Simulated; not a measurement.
# A ladder of settings on liquid hydrogen fluoride at 273 K (116 atoms), part 3 of 3

Aim: see how far forces, energy, pressure and gap of liquid hydrogen fluoride at 273 K (116 atoms) move when the settings change, and what each change costs. A setting counts as converged where the r.m.s. difference of forces stays under 1 % of the r.m.s. force.

Kohn-Sham DFT, PBE, PAW (set soft_2), plane waves.

The cell: 58 F and 58 H. The starting topology of bonds comes from the classical model. The Brillouin zone is sampled at Γ only, in a cell whose shortest periodic width is 12 Å.

So far. Step 7 (Functional RPBE): Forces differ from the reference by 96 meV/Å r.m.s., 13 % of their size; the pressure by +0.64 GPa and the gap by -0.13 eV. Step 8 (Other settings): The program set the tetrahedra aside and kept another filling, so they aren't tested. Forces differ from the reference by 67 meV/Å r.m.s., 9.3 % of their size.

## Step 10: The reference in detail

With the settings judged, the reference run is read for its physics.

Length of the force by element:

```tsv
element	coordination	atoms	mean length of the force (eV/Å)	spread	least	most
F	all	58	1.26	0.611	0.314	3.87
H	all	58	0.908	0.587	0.0701	2.99
```

Löwdin charges by element (they lack the spilled electrons, 0.027 e an atom on average):

```tsv
element	coordination	atoms	mean charge (e)	spread	least	most
F	all	58	-0.439	0.0182	-0.482	-0.401
H	all	58	0.493	0.007	0.479	0.514
```

States in the cell by windows of 1 eV, zero at the Fermi level; the larger projections on atomic orbitals stand beside the total:

```tsv
from (eV)	to (eV)	total	F p	H s
-10	-9	15.7	12.3	2.1
-9	-8	12.9	10.5	1.3
-8	-7	17.7	15.2	1.2
-7	-6	19.9	18.1	0.7
-6	-5	90.9	89.8	0.3
-5	-4	130.3	129.7	0.1
-4	-3	17.5	17.4	0.0
-3	3	0.0	0.0	0.0
3	4	2.0	0.0	1.2
4	5	11.6	0.4	5.9
```

Between -26 and -10 eV lie 150 more states.

The levels nearest the highest filled one (over half full), pooled over k-points and spins:

```tsv
level less the highest filled one (eV)	occupation
-0.269	2
-0.240	2
-0.198	2
-0.183	2
-0.0201	2
0	2
7.18	0
8.17	0
8.23	0
8.36	0
8.40	0
8.52	0
```

Valence density in the ab plane at fractional z = 0.218, with atoms of F and H within 0.2 Å of it. It is the smooth field of the valence electrons, not physical close to the nuclei.

Ten steps, logarithmic in the rise over the least value, from '0' (0 e/Å³) to '9' (11 e/Å³), each cell a mean:
```
00000000000000000000000000000001100
01232100000000000000123310000001110
13676310000000000000135431000000000
14687410000000000000234320000000000
02344200000000000112332100000000000
00010000000000001357642000000000000
00000000000000001479852000000000000
00000001111000001357631000000000000
00000011354210000012110000000000000
00000001355310000000011110012210000
33100001233210134421245642346753122
87410000011101379854579974568974457
98521000000001479853468863246753458
65322211000001244421123321012211135
11112221000012221101111000000000001
00001110000134431123442100000000000
00000000000134431136764210000001100
00000000000122210125653100000012221
10000001111110000011221000000013442
00000000112210000000000000000002332
00000000112210000000000000000000010
00000000001100000000000000000000000
00000000000000000000000000000000000
00000000000000000000000000000000000
```
Columns run along a (12.4 Å), rows up along b (12.4 Å). Atoms in or near the plane, at fractional coordinates: F at (0.83, 0.51), H at (0.75, 0.52), F at (0.01, 0.48), H at (0.93, 0.49), H at (0.26, 0.62), F at (0.56, 0.72), H at (0.93, 0.21), F at (0.47, 0.49), F at (0.65, 0.50), H at (0.57, 0.51).

Electrostatic potential energy in the ab plane at fractional z = 0.218, with atoms of F and H within 0.2 Å of it. With pseudopotentials it is smooth inside the atoms' cores, unlike the true potential.

Values in eV, 13 rows by 16 columns, each cell a mean:
```
  2   1   3   3   3   3   3   3   3   3   3   3   3   3   3   3
 -2 -29  -5   3   3   3   3   3   2  -2  -6   3   3   3   3   3
  2  -6   1   3   3   3   3   2  -1  -9  -4   3   3   3   3   3
  3   3   3   2   2   3   3   1 -25 -25   2   3   3   4   3   3
  3   3   3  -4 -17   0   3   2   0   0   3   3   3   3   3   3
  2   3   3   0  -8   1   3  -2  -1  -3  -8  -4 -10 -12   0   1
-34  -2   2   3   3   2  -5 -37 -20 -27 -36 -17 -21 -30 -15 -29
 -7   0   1   3   3   2  -4  -6   0   1   0   2   3   3   2  -2
  3   3   2   2   2   1  -4   2   0 -12  -2   2   3   3   3   3
  2   3   3   3   2   0   1   3   0 -15   0   2   3   2  -3  -4
  2   3   3   4   3   2   3   3   3   3   3   3   3   2  -8 -12
  2   3   3   3   2   2   3   3   3   3   3   3   3   3   2   2
  3   3   3   3   2   2   3   3   3   3   3   3   3   3   3   3
```
Columns run along a (12.4 Å; values clipped at the 3rd and 97th percentile), rows up along b (12.4 Å). Atoms in or near the plane, at fractional coordinates: F at (0.83, 0.51), H at (0.75, 0.52), F at (0.01, 0.48), H at (0.93, 0.49), H at (0.26, 0.62), F at (0.56, 0.72), H at (0.93, 0.21), F at (0.47, 0.49), F at (0.65, 0.50), H at (0.57, 0.51).

Mean Löwdin charges: F -0.44, H +0.49 e (they miss 0.68 % of the electrons, so they add up to more than the cell's charge). The largest share in the top eV of filled states is F p (100 % of the projected weight), and in the lowest eV of empty states H s (80 % of the projected weight).

## Step 11: Local order

Bonds and neighbours are counted at the geometry of the runs.

Density 1.00 g/cm³, 16.58 Å³ an atom.

g(r), total and by pair (bins of 0.1 Å):

```tsv
r (Å)	total	F-F	F-H	H-H
0.85	0.00	0.00	0.00	0.00
0.95	14.10	0.00	28.10	0.00
1.05	0.22	0.00	0.43	0.00
1.15	0.00	0.00	0.00	0.00
1.25	1.43	0.00	2.87	0.00
1.35	3.36	0.00	6.72	0.00
1.45	1.44	0.00	2.88	0.00
1.55	0.67	0.00	1.34	0.00
1.65	0.09	0.00	0.17	0.00
1.75	0.00	0.00	0.00	0.00
1.85	0.00	0.00	0.00	0.00
1.95	0.06	0.00	0.00	0.23
2.05	0.11	0.00	0.00	0.43
2.15	0.44	0.39	0.00	1.36
2.25	2.20	4.11	0.00	4.69
2.35	1.82	4.14	0.17	2.82
2.45	0.46	1.06	0.00	0.76
2.55	0.32	0.56	0.14	0.42
2.65	0.52	0.25	0.71	0.39
2.75	0.51	0.96	0.42	0.24
2.85	0.45	0.44	0.44	0.46
2.95	0.81	0.73	0.88	0.73
3.05	0.97	0.59	1.27	0.77
3.15	1.62	1.10	2.01	1.37
3.25	1.14	0.86	1.47	0.78
3.35	0.93	0.97	1.13	0.48
3.45	1.14	0.53	1.60	0.84
3.55	1.03	0.80	1.23	0.86
3.65	1.08	0.89	1.33	0.75
3.75	1.13	0.97	1.23	1.10
3.85	1.17	1.22	1.23	0.99
3.95	1.09	1.11	1.11	1.05
4.05	0.94	0.73	0.97	1.11
4.15	1.06	1.16	0.79	1.48
4.25	1.12	1.21	0.76	1.76
4.35	1.26	1.59	0.96	1.54
4.45	1.20	1.56	0.96	1.33
4.55	0.91	1.14	0.75	1.01
4.65	1.00	1.18	0.99	0.84
4.75	0.81	0.81	0.89	0.64
4.85	0.90	1.01	0.93	0.73
4.95	0.84	0.67	0.91	0.89
5.05	1.03	1.04	1.20	0.68
5.15	0.97	0.82	1.05	0.97
```

A closer look about F39, which bears the longest force: 10 atoms, nearest first, numbered in the order of the input, with positions taken from that point.

```tsv
atom	x	y	z	distance (Å)	Löwdin charge (e)	Fx	Fy	Fz (eV/Å)
F39	0.00	0.00	0.00	0.00	-0.44	3.21	-1.51	1.54
H40	-0.67	0.55	-0.29	0.91	0.50	-2.48	1.31	-1.02
H88	0.54	-1.25	0.22	1.38	0.49	-0.40	-0.18	0.11
F25	-1.77	1.03	-0.96	2.26	-0.46	0.19	0.50	-0.66
F87	0.76	-2.21	0.26	2.35	-0.43	0.04	0.34	-0.41
F49	1.67	2.36	-0.21	2.90	-0.43	0.09	-0.27	0.12
H30	2.09	1.99	1.03	3.06	0.49	-0.06	0.15	0.95
H26	-2.72	1.19	-1.11	3.17	0.49	0.13	-0.05	0.44
H50	1.39	2.78	-1.03	3.28	0.49	-0.15	-0.13	-0.26
H86	2.39	-1.71	-1.69	3.39	0.49	0.20	-0.25	-0.16
```

## Step 12: Summary of results

| Property | Result |
| --- | --- |
| free energy per atom | -412.2049 eV/atom |
| pressure | 3.839 GPa |
| r.m.s. force component | 0.7221 eV/Å |
| gap (highest filled to lowest empty level) | 7.176 eV |
| wall time of the 5 DFT runs | 6.1 min |

**Reading.** No finished run tests a higher cutoff or a denser k-mesh on its own, so convergence there is open. Of the numerical variants, support functions medium (2.3 %) and cutoff 200 eV (164 %) lie over 1 %. The change to functional RPBE moves the forces by 96 meV/Å r.m.s. (13 %). At 116 atoms the run with support functions medium takes roughly 9.2 times the time of plane waves (whose run also made extra analyses, so the like-for-like ratio is larger), in 11 SCF cycles against 9. In energy the support functions at preset levels lie below plane waves at 420 eV. Their grid holds more waves than that cutoff, so part of the difference is likely the reference's own basis error.

Filled and empty levels are parted by 7.18 eV (at Γ alone); a semilocal functional tends to put such gaps too low. In a disordered cell it changes from sample to sample and from frame to frame.

**Limits.** The force components of 0.72 eV/Å r.m.s. come partly from thermal motion and partly from the difference between the classical potential and DFT. The pressure of 3.8 GPa is that of one thermal frame, in which the classical model's bond lengths enter as well as the volume, without the kinetic term and with the strain of bonds inside molecules. Charged cells carry a uniform neutralising background, with no correction for images.

Against the measurements quoted at the start:

```tsv
quantity	measured	this cell	difference	method of the measurement
nearest F–H distance	0.958 Å	0.96 Å	+0.2 %	neutron diffraction
nearest F–F distance	2.56 Å	2.31 Å	-9.8 %	neutron diffraction
```

The cell differs from the measured distances by up to 9.8 %. Distances of this cell are positions of the first main peak of g(r), or bond means where the peak is narrow; means over all bonds within a cutoff lie farther out for broad shells. The network comes from the model that made the cell; DFT did not move the atoms, so distances and counts test that model.

Measured cost of this study's runs, whether or not they are used above (HF, 116 atoms, k-mesh 1×1×1), all on 4 threads of AMD EPYC 9R45 (Zen 5), shared host:

| run | level | charge | cutoff | wall time |
| --- | --- | --- | --- | --- |
| SCF and DOS | PBE | 0 | 420 eV | 9.5 s |
| SCF and DOS (altered settings) | PBE | 0 | 200 eV | 3.8 s |
| SCF and DOS | PBE, medium-accuracy support functions | 0 | 631 eV | 87 s |
| SCF and DOS | RPBE | 0 | 420 eV | 9.2 s |
| SCF and DOS | PBE | +1 | 420 eV | 4.2 min |

[Logs are printed without paths, hosts, clocks, repeated set-up lines and the standing remarks that a program may print on its own settings, such as how far it seeks lower states.]

[Hosts, paths, dates, database ids (printed as entryN), source tags and the programs' standing remarks are cut or masked in the printed files.]
